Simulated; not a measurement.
# Zn_Ga (−1) in a 54-atom cell of GaN (F-43m)

Wanted: the geometry of Zn_Ga at charge −1 in GaN (F-43m), and the states that it brings. We take a cell of 54 host atoms with 1 Ga taken out and 1 Zn put in.

Program: an electronic-structure code. Level of theory: plane-wave PAW DFT, r2SCAN; relaxation of all atoms of a supercell at fixed charge in a uniform background; PAW set soft_1. Results are calculated unless marked as measured.

## (1) Starting point

The cell holds 54 atoms: 26 Ga, 27 N and 1 Zn. Its edges and angles: a = 9.542 Å, b = 9.542 Å, c = 9.542 Å, α = 60.0°, β = 60.0°, γ = 60.0°. It derives from GaN (space group F-43m). Nearest the centre at fractional (0.333, 0.667, 0.667): Zn35 at 0.00 Å, N30 at 1.95 Å, N18 at 1.95 Å, N34 at 1.95 Å, N36 at 1.95 Å, Ga33 at 3.18 Å, Ga17 at 3.18 Å, Ga29 at 3.18 Å. The cell carries charge −1.

Structure file:

```xyz
54
Lattice="0.0000 6.7473 6.7473 6.7473 0.0000 6.7473 6.7473 6.7473 0.0000" Properties=species:S:1:pos:R:3 pbc="T T T"
Ga    0.0000    0.0000    0.0000
N     1.1245    1.1245    1.1245
Ga    2.2491    2.2491    0.0000
N     3.3736    3.3736    1.1245
Ga    4.4982    4.4982    0.0000
N     5.6227    5.6227    1.1245
Ga    2.2491    0.0000    2.2491
N     3.3736    1.1245    3.3736
Ga    4.4982    2.2491    2.2491
N     5.6227    3.3736    3.3736
Ga    6.7473    4.4982    2.2491
N     7.8718    5.6227    3.3736
Ga    4.4982    0.0000    4.4982
N     5.6227    1.1245    5.6227
Ga    6.7473    2.2491    4.4982
N     7.8718    3.3736    5.6227
Ga    8.9964    4.4982    4.4982
N    10.1209    5.6227    5.6227
Ga    0.0000    2.2491    2.2491
N     1.1245    3.3736    3.3736
Ga    2.2491    4.4982    2.2491
N     3.3736    5.6227    3.3736
Ga    4.4982    6.7473    2.2491
N     5.6227    7.8718    3.3736
Ga    2.2491    2.2491    4.4982
N     3.3736    3.3736    5.6227
Ga    4.4982    4.4982    4.4982
N     5.6227    5.6227    5.6227
Ga    6.7473    6.7473    4.4982
N     7.8718    7.8718    5.6227
Ga    4.4982    2.2491    6.7473
N     5.6227    3.3736    7.8718
Ga    6.7473    4.4982    6.7473
N     7.8718    5.6227    7.8718
Zn    8.9964    6.7473    6.7473
N    10.1209    7.8718    7.8718
Ga    0.0000    4.4982    4.4982
N     1.1245    5.6227    5.6227
Ga    2.2491    6.7473    4.4982
N     3.3736    7.8718    5.6227
Ga    4.4982    8.9964    4.4982
N     5.6227   10.1209    5.6227
Ga    2.2491    4.4982    6.7473
N     3.3736    5.6227    7.8718
Ga    4.4982    6.7473    6.7473
N     5.6227    7.8718    7.8718
Ga    6.7473    8.9964    6.7473
N     7.8718   10.1209    7.8718
Ga    4.4982    4.4982    8.9964
N     5.6227    5.6227   10.1209
Ga    6.7473    6.7473    8.9964
N     7.8718    7.8718   10.1209
Ga    8.9964    8.9964    8.9964
N    10.1209   10.1209   10.1209
```

The host's dielectric constants go in as inputs: 6.00 for the electrons alone, 10.56 with the ions, computed on the host (DFPT, PBEsol, on the r2SCAN cell), and a cell off the functional's own equilibrium shifts the ionic part.

The cell's shortest repeat is 9.5 Å.

## (2) Relaxing the atoms, r2SCAN

Random displacements of about 0.05 Å break the site symmetry at the start, so that the relaxation can reach a distorted minimum if there is one. Forces are taken on a 2×2×2 shifted mesh. The cell holds 1 electron more than the neutral one, with a uniform background that keeps it neutral on the whole.

Input file qm1.relax/input.yaml:

```yaml
crystal:
  lattice:
    - [0.0, 2.24909694, 2.24909694]
    - [2.24909694, 0.0, 2.24909694]
    - [2.24909694, 2.24909694, 0.0]
  atoms:
    - { symbol: Ga, position: [0.0, 0.0, 0.0] }
    - { symbol: "N", position: [0.25, 0.25, 0.25] }
  supercell: [3, 3, 3]
  defects: [{ substitution: { at: 34, symbol: Zn } }]
total_charge: -1
basis:
  ecutwfc: 500
  xc_grid: 2
hamiltonian:
  xc: r2scan
  pseudopotentials: { kind: paw, paw: { folder: soft_1 } }
kpoints:
  mp_grid: { grid: [2, 2, 2], shift: [0.5, 0.5, 0.5] }
scf:
  occupations: { method: fixed }
  max_iter: 80
output:
  forces: true
  charged_corrections:
    epsilon: 6.0
    static_epsilon: 10.56
    defect_position: [0.333333, 0.666667, 0.666667]
relax:
  f_tol: 0.02
  max_steps: 60
  random_displacement: { amplitude: 0.05, seed: 4348 }
checkpoint:
  write: "../qm1.relax.run"
  compress: false
  write_wavefunctions: false
  write_every: 100000
```

Launch:

```bash
$ dft run input.yaml --threads 8 --pin off --max-ram 18841MiB --backend cpu --events-out ev --progress --plain --runs-dir out
```

Numbers of over 12 decimals in the logs are rounded to 6 here.

The program printed:

```text
[... repeated set-up lines and file paths are left out, and long positions are rounded to six places ...]
Engine: dft, aarch64-unknown-linux-gnu
Pseudopotentials: kind: paw
Pseudopotential: Ga, paw, valence charge 13, recommended cutoff 500 eV (meta_gga), soft_1/Ga.paw
Pseudopotential: N, paw, valence charge 5, recommended cutoff 500 eV (meta_gga), soft_1/N.paw
Pseudopotential: Zn, paw, valence charge 12, recommended cutoff 500 eV (meta_gga), soft_1/Zn.paw
Functional definition: r2SCAN
  parameter k0 = 0.174
  parameter k1 = 0.065
  parameter a1 = 4.9479
  exchange = r2scan_x(k0 = k0, k1 = k1, a1 = a1)
  correlation = r2scan_c
Crystal: 54 atoms, lattice volume = 614.353 Å³
Basis set: ecut = 500 eV, 15593 PW (Γ), exchange–correlation on 144×144×144 points (8 copies of the dense FFT grid, shifted against one another)
Bands: 297, of which v1, the nominal top of the filled ones, is band 243 counted from 1 (242 counted from 0)
Symmetry: 1 space group operations
k-points: 4 of 8 (time reversal used)
Non-local potential: Ga, projectors of the file, l = 0: 2, l = 1: 2, l = 2: 3, l = 3: 1
Non-local potential: N, projectors of the file, l = 0: 2, l = 1: 2, l = 2: 1
Non-local potential: Zn, projectors of the file, l = 0: 2, l = 1: 2, l = 2: 3, l = 3: 1
PAW form: soft (Blöchl's): semilocal exchange-correlation on the pseudo side does not see the compensation charge
PAW frozen core: Ga, regenerated for the run's functional (the file was generated under x = pbe(κ = 0.804, μ = 0.219515), c = pbe(β = 0.066725))
PAW frozen core: N, regenerated for the run's functional (the file was generated under x = pbe(κ = 0.804, μ = 0.219515), c = pbe(β = 0.066725))
PAW frozen core: Zn, regenerated for the run's functional (the file was generated under x = pbe(κ = 0.804, μ = 0.219515), c = pbe(β = 0.066725))
PAW one-centre angular grid: Ga, 590 points (default); XC on 160 Gauss nodes
PAW one-centre angular grid: N, 302 points (default); XC on 160 Gauss nodes
PAW one-centre angular grid: Zn, 590 points (default); XC on 160 Gauss nodes
Initial density: superposition of atomic densities (chi_scale 0.1, normalization cell, long waves kept (reshape's long-wave potential 0.06 eV rms))
Initial wavefunctions: pseudopotential atomic-orbital guess
Functional: x = r2scan, c = r2scan; τ floored in thin density (d = 2e-4 eV/Å³)
SCF iter   1: F=—  HF=-112295.077289 eV  |F-HF|=—  |Δ(HF+E_count)|=         —  Δρ=1.10e-1  dr2=6.41e1  dr2_τ=7.82e0  ethr=3.10e-3  ⟨swp⟩=4.0  Hψ=3201  notcnv=0  defer=200
preconditioner: auto → Resta (q_TF=auto, 2.624 Å⁻¹)  ε∞=4.6  [insulator: Δε(μ)=3.049 eV  Ē_g=17.518 eV  n_scr=168 (ndim 8)  ℏωp=33.0 eV  f_vac=0.000  ε∞_Penn≈4.6]
SCF iter   2: F=—  HF=-112282.670023 eV  |F-HF|=—  |Δ(HF+E_count)|=    1.24e1  Δρ=4.94e-2  dr2=8.59e0  dr2_τ=9.84e-1  ethr=3.10e-3  ⟨swp⟩=3.0  Hψ=2296  notcnv=0  defer=204
SCF iter   3: F=—  HF=-112284.005017 eV  |F-HF|=—  |Δ(HF+E_count)|=    1.33e0  Δρ=1.81e-2  dr2=1.48e0  dr2_τ=9.31e-2  ethr=1.77e-3  ⟨swp⟩=2.2  Hψ=1282  notcnv=0  defer=202
SCF iter   4: F=—  HF=-112284.042588 eV  |F-HF|=—  |Δ(HF+E_count)|=   3.76e-2  Δρ=7.49e-3  dr2=1.91e-1  dr2_τ=3.39e-3  ethr=3.05e-4  ⟨swp⟩=2.0  Hψ=1534  notcnv=0  defer=203
SCF iter   5: F=—  HF=-112283.977285 eV  |F-HF|=—  |Δ(HF+E_count)|=   6.53e-2  Δρ=2.58e-3  dr2=2.45e-2  dr2_τ=1.04e-3  ethr=3.94e-5  ⟨swp⟩=3.0  Hψ=2289  notcnv=0  defer=208
SCF iter   6: F=—  HF=-112283.991721 eV  |F-HF|=—  |Δ(HF+E_count)|=   1.44e-2  Δρ=1.03e-3  dr2=4.63e-3  dr2_τ=2.45e-4  ethr=5.04e-6  ⟨swp⟩=2.0  Hψ=1885  notcnv=0  defer=208
SCF iter   7: F=—  HF=-112283.990136 eV  |F-HF|=—  |Δ(HF+E_count)|=   1.58e-3  Δρ=2.33e-4  dr2=3.69e-4  dr2_τ=8.39e-6  ethr=9.53e-7  ⟨swp⟩=2.0  Hψ=1961  notcnv=0  defer=208
SCF iter   8: F=—  HF=-112283.990238 eV  |F-HF|=—  |Δ(HF+E_count)|=   1.02e-4  Δρ=8.29e-5  dr2=3.18e-5  dr2_τ=2.24e-6  ethr=7.58e-8  ⟨swp⟩=2.0  Hψ=1957  notcnv=0  defer=208
SCF iter   9: F=—  HF=-112283.990250 eV  |F-HF|=—  |Δ(HF+E_count)|=   1.22e-5  Δρ=4.15e-5  dr2=1.05e-5  dr2_τ=1.34e-6  ethr=2.06e-9  ⟨swp⟩=4.2  Hψ=4029  notcnv=0
SCF iter  10: F=-112283.990248 eV  HF=-112283.990249 eV  |F-HF|=1.49e-6  |Δ(HF+E_count)|=   7.45e-7  Δρ=2.02e-5  dr2=2.41e-6  dr2_τ=3.96e-7  ethr=2.06e-9  ⟨swp⟩=4.0  Hψ=3397  notcnv=0
SCF 1 converged in 10 iterations: F = -112283.990248 eV  dr2 = 2.41e-6
  greatest PAW one-centre occupation: 0.994 electrons in one spin orbital (limit 2), on the Ga atom at site 12 (counted from 0), in its partial waves of l = 2
relax step   1: F+E_penalty+E_count = -112283.99024767 eV  Δ(F+E_penalty+E_count) = +0.000e0 eV  max|allowed force component| = 2.087e0 eV/Å  Δτ_max = 0.0000 Å  (10 SCF iters, dr2 threshold 1.00e-5 eV, accepted)
[... the SCF cycles and remarks between the steps are left out from here to the last step ...]
relax step   2: F+E_penalty+E_count = -112285.12580247 eV  Δ(F+E_penalty+E_count) = -1.136e0 eV  max|allowed force component| = 1.110e0 eV/Å  Δτ_max = 0.0651 Å  (7 SCF iters, dr2 threshold 1.00e-4 eV, accepted)
relax step   3: F+E_penalty+E_count = -112285.49496008 eV  Δ(F+E_penalty+E_count) = -3.692e-1 eV  max|allowed force component| = 1.998e-2 eV/Å  Δτ_max = 0.0436 Å  (5 SCF iters, dr2 threshold 7.70e-5 eV, accepted)
iter 1 solved again at ethr=1.24e-8 eV; its pass at ethr=3.10e-3 eV (dr2=6.01e-5 eV) is discarded
SCF iter   1: F=—  HF=-112285.494972 eV  |F-HF|=—  |Δ(HF+E_count)|=         —  Δρ=9.46e-5  dr2=6.01e-5  dr2_τ=2.20e-6  ethr=1.24e-8  ⟨swp⟩=1.0  Hψ=2627  notcnv=0  defer=205
SCF iter   2: F=—  HF=-112285.494972 eV  |F-HF|=—  |Δ(HF+E_count)|=   4.27e-7  Δρ=5.96e-5  dr2=2.48e-5  dr2_τ=4.16e-7  ethr=1.24e-8  ⟨swp⟩=2.8  Hψ=1913  notcnv=0  defer=205
SCF iter   3: F=—  HF=-112285.494978 eV  |F-HF|=—  |Δ(HF+E_count)|=   6.01e-6  Δρ=3.03e-5  dr2=5.10e-6  dr2_τ=1.65e-7  ethr=5.10e-9  ⟨swp⟩=2.0  Hψ=1857  notcnv=0  defer=205
SCF iter   4: F=—  HF=-112285.494977 eV  |F-HF|=—  |Δ(HF+E_count)|=   6.67e-7  Δρ=8.83e-6  dr2=2.99e-7  dr2_τ=8.98e-9  ethr=1.05e-9  ⟨swp⟩=2.0  Hψ=1958  notcnv=0  defer=205
SCF iter   5: F=-112285.494977 eV  HF=-112285.494978 eV  |F-HF|=8.35e-8  |Δ(HF+E_count)|=   5.45e-8  Δρ=4.80e-6  dr2=7.99e-8  dr2_τ=2.74e-9  ethr=2.06e-11  ⟨swp⟩=4.0  Hψ=4008  notcnv=0
SCF 4 converged in 5 iterations: F = -112285.494977 eV  dr2 = 7.99e-8
relax step   4: F+E_penalty+E_count = -112285.49497747 eV  Δ(F+E_penalty+E_count) = -1.738e-5 eV  max|allowed force component| = 1.995e-2 eV/Å  Δτ_max = 0.0000 Å  (5 SCF iters, accepted)
NSCF: frozen V_eff on 4 k-points
the band table was solved once a step of the walk had ended and its energy, with any forces and stress, was formed, with the checks that follow a solve (4796 applications of the Hamiltonian). They found nothing against the state; [...]
iter 1 solved again at ethr=1.65e-11 eV; its pass at ethr=3.10e-3 eV (dr2=8.00e-8 eV) is discarded
SCF iter   1: F=—  HF=-112285.494978 eV  |F-HF|=—  |Δ(HF+E_count)|=         —  Δρ=4.80e-6  dr2=7.99e-8  dr2_τ=2.73e-9  ethr=1.65e-11  ⟨swp⟩=1.0  Hψ=3304  notcnv=0
SCF iter   2: F=-112285.494978 eV  HF=-112285.494978 eV  |F-HF|=5.22e-9  |Δ(HF+E_count)|=   2.26e-8  Δρ=2.07e-6  dr2=1.96e-8  dr2_τ=6.14e-10  ethr=1.64e-11  ⟨swp⟩=4.0  Hψ=3448  notcnv=0
SCF 5 converged in 2 iterations: F = -112285.494978 eV  dr2 = 1.96e-8
NSCF: frozen V_eff on 4 k-points
the band table was solved once a step of the walk had ended and its energy, with any forces and stress, was formed, with the checks that follow a solve (3637 applications of the Hamiltonian). They found nothing against the state; [...]
SCF converged after 2 iterations
Free energy (F): -112285.494978 eV
Harris-Foulkes:  -112285.494978 eV  (|F-HF|=5.22e-9)
Internal energy: -112285.494978 eV  (E = F + TS)
E sigma→0 (E₀):  -112285.494978 eV
Fermi energy:    9.585570 eV
--- Per-component energies (eV) ---
  E_band       = -346.843697
  E_kinetic    = 6544.629166
  E_local      = -38791.045292  (includes V_loc(G=0)·N_el)
  E_nonlocal   = -515.330432
  E_hartree    = 24105.932962
  E_xc         = -3152.011502
  E_vxc        = -3791.072981  (∫ρ·V_xc dr)
  E_paw        = -57723.687183  (= ΣΔE_a)
  E_vpaw       = -12212.845192  (= ΣTr[D̂ρ^β])
  E_aug_tail   = 0.000531  (compensation charges beyond the density's cutoff)
  E_vtau       = 206.960279  (kinetic-family band-sum trace: ∫τ·v_τ [+ j·A + Jᵃ·Aᵃ] dr)
  E_ewald      = -42736.022662
  E_core_change = -17.960565  (= ΣΔE_core)
  E_smearing   = -0.000000  (= −TS)
  E_closure    = 0.000000  (closes the sum)
  E_deformation_potential = -17.977963  (in the stress; not in F)
  Σ components = -112285.494978   (vs F -112285.494978, Δ=0.00e0)
--- Forces (eV/Å), atoms counted from 1 ---
  atom   1  Ga    -0.00126008     0.00208826     0.00062620
  atom   2  N      0.00089766    -0.00077256     0.00216411
  [... 14 atoms left out ...]
  atom  17  Ga     0.00346878    -0.00137025     0.00217745
  atom  18  N      0.01302238    -0.01215274    -0.00907638
  [... 6 atoms left out ...]
  atom  25  Ga    -0.00589587    -0.00039498     0.00251250
  [... 3 atoms left out ...]
  atom  29  Ga    -0.00012346     0.00360291     0.00006095
  atom  30  N     -0.01242843     0.01447753    -0.01329365
  [... 2 atoms left out ...]
  atom  33  Ga     0.00046737     0.00223154     0.00823794
  atom  34  N     -0.01231824    -0.00817949     0.01526960
  atom  35  Zn    -0.00366274    -0.01073194    -0.00950056
  atom  36  N      0.01355371     0.02003032     0.01876096
  [... 10 atoms left out ...]
  atom  47  Ga     0.00212011     0.00196329    -0.00957631
  [... 7 atoms left out ...]
  max |Σ_I F_I| component: 8.67e-3 eV/Å
--- Charged-cell corrections in eV (Makov–Payne, q = -1.000 e, ε = 10.560) ---
  F (periodic)     = -112285.494978  (uncorrected; the corrections below are reported, never added to it)
  E_corr1          = +0.231646  (monopole, q²α_M/2εL)
  F Makov-Payne    = -112285.263332  (F + E_corr1; no measured alignment; for a localised charge, not one spread in a band: unchecked)
  no potential alignment in this run, which stands beside a crystal: run the host's input off dft write-host-input, and read the two finished runs by dft place-levels (neither reads a slab, a wire or a sheet, whose cell leaves a vacuum)
--- Band table (eV) ---
  k-point 0: bands = ["-7.3111", "-6.8383", "-6.6549", "-6.6507", [... 289 left out ...] "18.8017", "18.8816", "19.0326", "20.0819"]
  k-point 1: bands = ["-7.1297", "-6.9625", "-6.8225", "-6.7200", [... 289 left out ...] "18.4434", "18.8506", "19.1720", "19.3389"]
  [... further k-points left out ...]
--- Relaxed structure (4 steps of the walk, 4 accepted, 0 SCFs on fresh bases) ---
  F+E_penalty+E_count = -112285.49497747 eV   max|allowed force component| = 1.995e-2 eV/Å
  atoms:
    - { symbol: Ga, position: [-0.001258, 0.000490, 0.000186] }
    - { symbol: N, position: [0.081667, 0.084191, 0.083992] }
    [... 14 atoms left out ...]
    - { symbol: Ga, position: [-0.001176, 0.668504, 0.668337] }
    - { symbol: N, position: [0.073948, 0.753495, 0.753247] }
    [... 6 atoms left out ...]
    - { symbol: Ga, position: [0.332634, 0.334712, -0.001759] }
    [... 3 atoms left out ...]
    - { symbol: Ga, position: [0.332651, 0.334750, 0.668264] }
    - { symbol: N, position: [0.417619, 0.409873, 0.753201] }
    [... 2 atoms left out ...]
    - { symbol: Ga, position: [0.332591, 0.668547, 0.334438] }
    - { symbol: N, position: [0.417562, 0.753552, 0.409495] }
    - { symbol: Zn, position: [0.331842, 0.667675, 0.667320] }
    - { symbol: N, position: [0.417617, 0.753578, 0.753241] }
    [... 10 atoms left out ...]
    - { symbol: Ga, position: [0.662657, 0.334758, 0.668190] }
    [... 7 atoms left out ...]
```

It took 2 min on 8 threads of Arm Neoverse V2, shared host; peak memory 4.9 GiB; 15 min of CPU time.

The steps of the relaxation:

```tsv
step	energy less that of the first step (eV)	largest force component (eV/Å)
1	0.0000	2.0875
2	-1.1356	1.1100
3	-1.5047	0.0200
4	-1.5047	0.0199
```

The atoms that moved most (Å, from the sites as typed, ahead of the random displacement, the mean shift of all atoms taken out):

```tsv
atom	dx	dy	dz	length
N36	0.036	0.035	0.035	0.061
N34	-0.035	-0.035	0.035	0.061
N18	0.035	-0.035	-0.035	0.060
N30	-0.035	0.035	-0.035	0.060
Ga17	0.013	0.010	0.009	0.019
Ga29	0.010	0.013	0.010	0.019
Ga51	0.010	-0.013	-0.010	0.019
Ga25	-0.013	-0.010	0.009	0.019
```

The largest force component ends at 0.0199 eV/Å, within the tolerance of 0.02 eV/Å. The energy fell by 1.50 eV, counted from the randomly displaced start.

Neighbours of Zn35 at the end:

```tsv
atom	distance (Å)
N36	2.007
N30	2.009
N34	2.009
N18	2.009
Ga53	3.166
Ga23	3.166
Ga31	3.166
Ga51	3.167
Ga47	3.167
Ga21	3.167
Ga25	3.167
Ga5	3.167
Ga13	3.168
Ga29	3.168
Ga33	3.169
Ga17	3.169
```

## (3) Outcome

| Item | Value |
| --- | --- |
| charge | −1 |
| total moment | none, the run has no spin polarisation |
| energy gained in the first finished relaxation of this state as set up | 1.50 eV, from the randomly displaced start |
| largest displacement from the ideal sites | 0.06 Å |
| neighbours of Zn35 | N 2.01, N 2.01, N 2.01, N 2.01, Ga 3.17, Ga 3.17, Ga 3.17, Ga 3.17, Ga 3.17, Ga 3.17, Ga 3.17, Ga 3.17, Ga 3.17, Ga 3.17 Å |
| move of Zn35 off its site | 0.00 Å |

What this shows: At charge −1 the cell relaxes by 1.50 eV from its start (a figure that depends in part on that start) in its first finished relaxation; after the last one (r2SCAN) atoms stand up to 0.06 Å from the ideal sites. The energy fell by 1.505 eV from the randomly displaced start; against the sites as typed, N36 ends farthest off, by 0.06 Å, once the mean shift is taken out. The character of the states at the filling edge was not obtained, because no run with that analysis finished for this charge. What this leaves open: r2SCAN makes the gap too small and tends to spread out bound carriers.

[Logs are printed without paths, hosts, clocks, repeated set-up lines and the standing remarks that a program may print on its own settings, such as how far it seeks lower states.]

[Hosts, paths, dates, database ids (printed as entryN), source tags and the programs' standing remarks are cut or masked in the printed files.]

[A defect's name tells the site on which it was built; relaxed atoms can leave that site.]

[For some hosts the program warned that the k-mesh of the response run may be too coarse for force constants and the static dielectric constant; such warnings are not shown here.]
